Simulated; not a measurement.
# ZnBr2 (model cell, started as rutile), mode at Γ of 46.1i cm⁻¹, pattern of space group no. 6: energy from the parent against largest atomic shift, fitted and tested on a withheld row

System: ZnBr2 (model cell, started as rutile), mode at Γ of 46.1i cm⁻¹, pattern of space group no. 6, 2 Zn and 4 Br in the cell. Cell as run: a = 6.378, b = 6.378, c = 3.710 Å, angles 90.0, 90.0, 90.0°, 6 atoms. From the study “ZnBr2 (model cell, started as rutile): following an unstable mode”.

Method: DFT PBEsol, scalar-relativistic, plane waves, PAW. Settings shared by all rows: cutoff 420 eV, 4×4×6 k-mesh. Each path keeps the symmetry of its pattern, so a lower phase may lie along a pattern not tried. The starting cell was built on a prototype and not taken from a measurement, so the phase need not exist.

The table, with one value held back:

```
largest atomic shift (Å)  energy from the parent (meV/atom)
                       0                               0.00
                    0.04                                  ?
                    0.08                              -0.56
                    0.14                              -1.50
                    0.22                              -2.43
                    0.32                               0.10
                    0.45                              20.98
```

What energy from the parent should the row at largest atomic shift = 0.04 Å hold? Fit a suitable law to the other rows.

**Law.** Measured from the parent, where it is zero, the energy is expanded in even powers of the amplitude, as for a mode whose two signs are alike. In symbols, E = c2 u² + c4 u⁴ + c6 u⁶, with energy from the parent in meV/atom.

**Fit.** Least squares on 5 rows gives c2 = -93.668, c4 = 873.247 and c6 = 498.47.

```
largest atomic shift (Å)  computed     fit  computed − fit
                    0.08     -0.56  -0.564           0.004
                    0.14     -1.50  -1.497          -0.003
                    0.22     -2.43  -2.431           0.001
                    0.32      0.10   0.100           0.000
                    0.45     20.98  20.980           0.000
```

The quadratic term is negative, so the parent is unstable along this mode; the fit's minimum lies at u = 0.227 Å, 2.44 meV/atom down.

**Prediction.** At largest atomic shift = 0.04 Å the law predicts -0.148 meV/atom. The computed value is -0.15 meV/atom, within one unit of its last digit of the prediction. The row lies between zero, where the law vanishes, and the first fitted row, so this is an interpolation. The miss is of the size of the rounding of the printed values.

Wall times in the study that this comes from, which may hold more runs than are used here (PBEsol, ZnBr2, cutoff 420 eV), all on 8 threads of Intel Xeon 6975P-C (Granite Rapids), shared host:

| run | atoms | k-mesh | q-mesh | runs | wall time |
| --- | --- | --- | --- | --- | --- |
| SCF | 6 | 4×4×4 | – | 1 | 1.8 s |
| cell relaxation | 6 | 4×4×6 | – | 4 | 4.1 to 40 s each |
| DFPT phonons and Raman tensors | 6 | 4×4×6 | 1×1×2 | 1 | 3.2 min |
| SCF | 12 | 4×4×4 | – | 20 | 3.5 to 4.8 s each |
| cell relaxation | 12 | 4×4×4 | – | 3 | 48 to 70 s each |
| SCF | 6 | 4×4×6 | – | 22 | 1.3 to 3.4 s each |
| DFPT phonons and Raman tensors | 6 | 4×4×6 | – | 2 | 3.3 to 3.8 min each |

[Logs are printed without paths, hosts, clocks, repeated set-up lines and the standing remarks that a program may print on its own settings, such as how far it seeks lower states.]

[Hosts, paths, dates, database ids (printed as entryN), source tags and the programs' standing remarks are cut or masked in the printed files.]
